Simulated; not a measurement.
# Calculated records

## TiSn (model cell, started as NiAs type): the cell at rest

The structure is hexagonal, space group P6_3/mmc (No. 194). Conventional cell: a = 3.826 Å, b = 3.826 Å, c = 6.767 Å, α = 90.00°, β = 90.00°, γ = 120.00°. Ti has 6 Sn at 2.78 Å nearest. Sn has 6 Ti at 2.78 Å nearest. Farther neighbours are not listed.

```yaml
method: DFT PBEsol, scalar-relativistic, plane waves, PAW
program: unnamed code
settings_of_one_run: cutoff 420 eV, 12×12×6 k-mesh, Methfessel-Paxton occupations, smearing width 0.15 eV
cost: 4 runs, 83 s in all on 4 threads of AMD EPYC 7R43, shared host (the runs of this entry)
notes: The structure was built from a prototype and need not be the compound’s stable phase. Spin-orbit coupling is left out, which can matter for the heavy elements here. The starting cell was built on a prototype and not taken from a measurement, so the phase need not exist.
space_group_after_relaxation_within_0p01_a: P6_3/mmc
lattice_constant_a: 3.826 Å
lattice_constant_b: 3.826 Å
lattice_constant_c: 6.767 Å
volume_per_atom: 21.4 Å³
```

The forces vanish by symmetry and the pressure is 0.006 GPa, within the tolerances set. The cell now holds 21.45 Å³/atom. The relaxation keeps the symmetry of its start, so it says nothing on stability against lower symmetry.

[Logs are printed without paths, hosts, clocks, repeated set-up lines and the standing remarks that a program may print on its own settings, such as how far it seeks lower states.]

[Hosts, paths, dates, database ids (printed as entryN), source tags and the programs' standing remarks are cut or masked in the printed files.]
